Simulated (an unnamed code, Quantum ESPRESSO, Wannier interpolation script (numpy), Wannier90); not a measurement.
# Do two codes agree on the Hall response of free-standing triangular Ru monolayer, spacing 3.288 A?, part 2 of 2

The same cell of free-standing triangular Ru monolayer, spacing 3.288 A goes through two programs. Which numbers are robust?

unnamed code, and Quantum ESPRESSO with Wannier90; PBE, plane waves, spinors with spin–orbit coupling; Wannier interpolation.

So far. Step 4 (Berry-phase sums): On the meshes from coarse to fine the spin Hall component z:xy at 200 K reads -0.300, -0.300 and -0.301 (hbar/e) e²/h. The last step changes it by under 1 %, so at the Fermi energy the sum has settled for this model. Step 5 (The state with spin–orbit coupling, Quantum ESPRESSO): The run ends ferromagnetic, in the typed pattern.

## 7. The interface to Wannier90

Level of this step: PBE plane-wave DFT on spinors with spin-orbit coupling, PseudoDojo norm-conserving fully relativistic potentials; Wannier functions (Quantum ESPRESSO).

Overlaps between neighbouring points give spreads and the position operator; the spin matrices serve the spin current.

pw2wan.in reads:

```
&inputpp
  outdir = './tmp', prefix = 'w', seedname = 'w'
  write_mmn = .true., write_amn = .true., write_spn = .true., spn_formatted = .true.
/
```

The run is started by

```sh
$ OMP_NUM_THREADS=1 mpirun -n 2 pw2wannier90.x -in pw2wan.in > pw2wannier90.out
```

Output:

```text
[excerpt: banner, timings and solver notes left out]
[banner, memory and clock lines left out]
     Reading nscf_save data
     ./tmp/w.save/
     IMPORTANT: XC functional enforced from input :
     Exchange-correlation= PBE
                           (   1   4   3   4   0   0   0)
     Any further DFT definition will be discarded
     Please, verify this is what you really want
     Reading collected, re-writing distributed wavefunctions
      Spin CASE ( non-collinear )
  Wannier mode is: standalone
  -----------------
  *** Reading nnkp
  -----------------
[...]
0.000000    0.000000    2.128954  1  1  1    1.000000
[... cut ...]
  *** Compute  A projections
  Number of local k points =       25
  AMN calculated
  ---------------
  *** Compute  M
  ---------------
  Number of local k points =       25
  MMN calculated
  ------------------
  *** Compute  Spin
  ------------------
  Number of local k points =       25
  SPIN calculated
  *** Orbital terms are not computed
  *** SHC terms are not computed
  ----------------
  *** Write bands
  ----------------
  *** Plot info is not printed
  *** Parity info is not printed
  ------------
  *** Stop pp
  ------------
     Internal routines:
     Internal routines:
```

## 8. Wannier90

The subspace is chosen for smoothness across the zone with the frozen states kept; with no localisation steps the functions are the projections of the trial orbitals on that subspace.

w.win reads:

```
num_wann = 18
num_bands = 81
exclude_bands = 1-8
dis_win_max = 22.73
dis_froz_max = 1.53
dis_num_iter = 100
dis_conv_tol = 1e-7
dis_mix_ratio = 0.8
num_iter = 0
conv_tol = 1e-6
conv_window = 4
num_print_cycles = 50
guiding_centres = true
spinors = true
spn_formatted = true
write_u_matrices = true
begin projections
f=0.000000,0.000000,0.500000:s;p;d
end projections
begin unit_cell_cart
ang
 3.28800000 0.00000000 0.00000000
 -1.64400000 2.84749200 0.00000000
 0.00000000 0.00000000 14.00000000
end unit_cell_cart
begin atoms_frac
Ru 0.00000000 0.00000000 0.50000000
end atoms_frac
mp_grid = 5 5 1
begin kpoints
 0.0000000000 0.0000000000 0.0000000000
 0.0000000000 0.2000000000 0.0000000000
 0.0000000000 0.4000000000 0.0000000000
 ... (the rest of the uniform mesh)
end kpoints
```

The run is started by

```sh
$ OMP_NUM_THREADS=1 mpirun -n 2 wannier90.x w > wannier90.out
```

Output:

```text
[excerpt: banners, tables of k-points and intermediate centres left out]
                                    SYSTEM
                                    ------
                              Lattice Vectors (Ang)
                    a_1     3.288000   0.000000   0.000000
                    a_2    -1.644000   2.847492   0.000000
                    a_3     0.000000   0.000000  14.000000
                   Unit Cell Volume:     131.07575  (Ang^3)
                        Reciprocal-Space Vectors (Ang^-1)
                    b_1     1.910944   1.103284  -0.000000
[...]
 All done: wannier90 exiting
```

Read from the output:

| Property | Result |
| --- | --- |
| gauge-invariant spread | 19.46 Å² |
| diagonal spread | 9.40e-5 Å² |
| off-diagonal spread | 12.56 Å² |
| total spread | 32.01 Å² |

Interpolated by postw90 (geninterp) along a path through the zone, the model misses the run's bands near the Fermi energy by 15 meV r.m.s. (160 meV at most).

## 9. Sums over the zone

The same sums are made on Wannier90's model.

A script takes Wannier90's subspace and gauge as they are, with no iterations of its own, and reads the exact spin matrices. Pairs of states closer than 0.02 eV are damped in the spin and orbital sums (the key broadening serves the optics alone). Meshes are rounded to multiples of the Wannier mesh, and the results are averaged over the point group, which imposes its zeros and equalities. The key l_leaves_out drops the listed p shells from the orbital operator. The cell holds 14.0 Å along the normal, vacuum included. Logs give S/cm of that cell; tables and results give the sheet's conductance, and components with a current or field along the normal have no meaning. The axis is that of the majority spin, which the programs print as a positive magnetization.

berry.in reads:

```
seed = w
model = wannier90
reduce_mesh = true
fermi_energy = -1.47442
temperature = 200
threads = 2
electrons = 8
moments = -0.000 -0.000 2.623
meshes = 55 55 1  125 125 1  185 185 1
outer_window = -5.19 22.73
frozen_window = -5.19 1.53
l_leaves_out = 2  # p shells of the metals
broadening = 0.2
plane = -0.5 -0.5 -0.0  1 0 0  0 1 0
plane_points = 61
node_window = 0.2
node_mesh = 14
```

The run is started by

```sh
$ python berry.py berry.in
```

Output:

```text
Wannier interpolation of Berry-phase quantities

 bands 81, functions 18, k-points 25 (5 5 1), neighbours 8
 states in the outer window: 70 to 80; frozen: 10 to 14
 subspace: Omega_I = 19.4573 A^2 [...]; least singular value of the projections 1.96e-01; [...]; share on the trial orbitals 0.9842
 total spread 32.0139 A^2
   n      centre (A)                     spread (A^2)
   1    0.0000    0.0000    7.0000     2.4765
   2    0.0000    0.0000    7.0000     2.5476
   3    0.0000    0.0000    7.0000     3.4529
   4    0.0000    0.0000    7.0000     2.9054
   5    0.0000    0.0000    7.0000     2.7960
   6    0.0000    0.0000    7.0000     2.9113
[...]
sums are averaged over 24 operations of the point group (12 with time reversal)
 Fermi level of the model for 8 electrons at 200 K: -1.3948 eV (+80 meV from the typed one)
 model ready after 1 s

 anomalous Hall conductivity at the Fermi level (S/cm)
   mesh            T = 0: yz          zx          xy    |  T: yz          zx          xy       seconds   points summed
   55   55    1          0.0         0.0      -309.5  |         0.0         0.0      -299.5       0.7      3025
  125  125    1          0.0         0.0      -310.2  |         0.0         0.0      -299.5       0.4      1625
  185  185    1          0.0         0.0      -310.7  |         0.0         0.0      -299.6       0.8      3325
 mesh 55 55 1: spin Hall z:xy x:yz y:zx     -78.3      -1.9       7.4; orbital     532.9    -219.3     -73.2; Nernst   0.000   0.000  -0.544
 mesh 125 125 1: spin Hall z:xy x:yz y:zx     -78.1      -1.8       7.2; orbital     532.9    -219.4     -72.9; Nernst   0.000   0.000  -0.531
 mesh 185 185 1: spin Hall z:xy x:yz y:zx     -78.3      -1.8       7.2; orbital     532.8    -219.3     -73.0; Nernst   0.000   0.000  -0.532
 largest part removed by the averaging on the shifted mesh 55 55 1 (noise of model and mesh): ahc 0, shc 0, ohc 0

 at the Fermi level, T = 200 K: states below 8.000, density of states 2.295 /eV a cell
 anomalous Nernst conductivity yz zx xy (A/(m K)):     0.000     0.000    -0.532
 plasma energies xx yy zz (eV):    3.410    3.410    0.000
 spin moment of the model (muB):    0.000    0.000    2.805
 orbital moment about the atoms (muB):   0.0000   0.0000   0.4243
 spin Hall conductivity ((hbar/e) S/cm); rows current, columns field
   x         0.0        0.0        0.0
             0.0        0.0       -1.8
             0.0       -7.2        0.0
   y         0.0        0.0        1.8
             0.0        0.0        0.0
             7.2        0.0        0.0
   z         0.0      -78.3        0.0
            78.3        0.0        0.0
             0.0        0.0        0.0
 orbital (atom-centred) Hall conductivity ((hbar/e) S/cm); rows current, columns field
   x         0.0        0.0        0.0
             0.0        0.0     -219.3
             0.0       73.0        0.0
   y         0.0        0.0      219.3
             0.0        0.0        0.0
           -73.0        0.0        0.0
   z         0.0      532.8        0.0
          -532.8        0.0        0.0
             0.0        0.0        0.0
[...]
curvature map on 61 x 61 points: largest |Omega| x y z (A^2)        0.0        0.0       13.7

 touching points of neighbouring bands within 0.2 eV: 16 found (0 s; the search isn't exhaustive)
    k (fractional)              lower band  E-EF (eV)  Chern number
  -0.3465  -0.2067   0.0000        8       0.120 line or unresolved
  -0.2066  -0.3465   0.0000        8       0.121 line or unresolved
  -0.1356   0.1531   0.0000       10       0.168 line or unresolved
   0.1532  -0.1356   0.0000       10       0.168 line or unresolved
   0.1497   0.0178   0.0000        9       0.110 line or unresolved
   0.0164   0.1506   0.0000        9       0.110 line or unresolved
  -0.3844  -0.3665   0.0000        8      -0.027 line or unresolved
  -0.3666  -0.3842   0.0000        8      -0.027 line or unresolved
   0.0699   0.0959   0.0000       10       0.175 line or unresolved
   0.3799   0.3699   0.0000        8      -0.031 line or unresolved
   0.3687   0.2498   0.0000        8      -0.030 line or unresolved
   0.2498   0.3687   0.0000        8      -0.030 line or unresolved
   0.0714   0.3143   0.0000        8       0.135 line or unresolved
   0.3143   0.0713   0.0000        8       0.135 line or unresolved
  -0.1542   0.0203   0.0000       10       0.169 line or unresolved
   0.0203  -0.1542   0.0000       10       0.169 line or unresolved

 done after 3 s
```

Wall time 3.8 s (2 threads); peak memory 0.16 GiB; 5.9 s of CPU time.

Counting electrons on the dense mesh moves the Fermi energy by +80 meV from the typed one; the mesh and smearing of the self-consistent run and the miss of the model all enter. All sums of the script use the moved value.

The model follows the run's bands within 1.5 eV of the Fermi energy to 15 meV r.m.s. and 160 meV at worst, inside the 50 and 400 meV that were set as limits.

On the meshes from coarse to fine the Hall conductance at 200 K reads -1.082, -1.082 and -1.083 e²/h. The last step changes it by under 1 %, so at the Fermi energy the sum has settled for this model.

On the meshes from coarse to fine the spin Hall component z:xy at 200 K reads -0.283, -0.282 and -0.283 (hbar/e) e²/h. The last step changes it by under 1 %, so at the Fermi energy the sum has settled for this model.

## 10. Side by side

Potentials: norm-conserving in the unnamed code, norm-conserving in Quantum ESPRESSO (the same PseudoDojo files). Cutoffs 910 and 1156.5 eV, self-consistent meshes 9×9×1 and 7×7×1, smearing 0.05 and 0.136 eV.

```
                                              quantity  unnamed  Quantum ESPRESSO
                          Hall conductivity, xy (e²/h)   -1.053            -1.083
                spin Hall conductivity ((hbar/e) e²/h)   -0.301            -0.283
miss along the path near the Fermi energy, r.m.s. (eV)  0.02453            0.0153
```

The runs together. Table of anomalous Hall conductivity by shift of the Fermi energy, zero at the neutral filling:

```csv
shift of the Fermi energy (eV),unnamed code (e²/h),Quantum ESPRESSO (e²/h)
-1.50,-1.27,-1.30
-1.40,-1.53,-1.02
-1.35,-1.16,-0.822
-1.25,-0.686,-0.423
-1.20,-0.555,-0.376
-1.10,-0.759,-0.597
-1.00,-1.21,-0.965
-0.95,-1.54,-1.25
-0.85,-2.56,-2.38
-0.75,-3.95,-4.19
-0.70,-3.35,-3.69
-0.60,-1.45,-1.95
-0.55,-0.388,-0.991
-0.45,-0.666,-0.025
-0.35,-1.25,-1.39
-0.30,-1.29,-1.67
-0.20,-1.64,-1.84
-0.10,-1.29,-1.36
-0.05,-1.19,-1.23
0.00,-1.05,-1.08
0.05,-0.875,-0.851
0.10,-0.667,-0.648
0.20,-0.45,-0.389
0.30,-0.45,-0.371
0.35,-0.88,-0.754
0.45,-0.327,-0.839
0.55,0.542,-0.22
0.60,0.93,1.12
0.70,2.38,1.65
0.75,1.22,0.958
0.85,0.236,0.223
0.95,0.264,0.255
1.00,0.322,0.321
1.10,0.515,0.524
1.20,0.913,0.956
1.25,1.24,1.31
1.35,1.71,1.76
1.40,1.45,1.45
1.50,0.838,0.819
```

## 11. A check by hand

The log gives -299.6 S/cm for a cell 14.00 Å high. A sheet's conductance is that value times the height: -299.6 S/cm × 14.00×10⁻⁸ cm = -4.195×10⁻⁵ S. One quantum is e²/h = 3.874×10⁻⁵ S, so the sheet carries -1.083 e²/h, whatever the vacuum.

## 12. Results

| Item | Value |
| --- | --- |
| Hall conductivity, xy, the unnamed code | -1.053 e²/h |
| Hall conductivity, xy, Quantum ESPRESSO | -1.083 e²/h |
| spin Hall conductivity, the unnamed code | -0.301 (hbar/e) e²/h |
| spin Hall conductivity, Quantum ESPRESSO | -0.283 (hbar/e) e²/h |

What this shows: The Hall conductivities, -1.05 and -1.08, differ by 2.8 % of the larger. The spin Hall conductivities, -0.301 and -0.283, differ by 6.0 % of the larger. A shift of the Fermi energy by ±0.1 eV moves the largest component of the unnamed-code model between -1.29 and -0.667 e²/h, so doping, disorder or another functional can change it much. Leaving out the off-diagonal position elements (the tight-binding limit) moves the Hall vector by 0.49 %. Over the scan the two curves (xy) lie furthest apart at a shift of 0.50 eV (0.232 against -0.852), which is 26 % of the larger curve's peak. Both models are summed by one script on like meshes, so this tests the states and the Wannier functions, not the sum. The spin operators differ too: projected for the unnamed code, exact for Quantum ESPRESSO. The self-consistent runs give net moments of 2.89 and 2.75 μB a cell. In the results only the spin Hall component with the spin along the moments is given; where spin–orbit splittings are small, it also hangs on the damping of close pairs (0.02 eV here). Only the intrinsic part is computed; wherever there are carriers, scattering adds side-jump and skew parts of either sign. The typed magnetic state was kept; it was not shown to be the lowest, and a real sample may order otherwise. The atoms were not relaxed.

[Logs and program files are shortened in this print: banners, set-up blocks, solver, clock and traceback lines can be left out without a mark of their own.]

[Logs are printed without paths, hosts, clocks, repeated set-up lines and the standing remarks that a program may print on its own settings, such as how far it seeks lower states.]

[Hosts, paths, dates, database ids (printed as entryN), source tags and the programs' standing remarks are cut or masked in the printed files.]

[Where a cell is said to come from a database of computed structures, the database is the Materials Project.]

[Lattice constants of own cells that a recipe calls measured were typed without a cited source.]

[This study's Quantum ESPRESSO runs used version 7.5.]
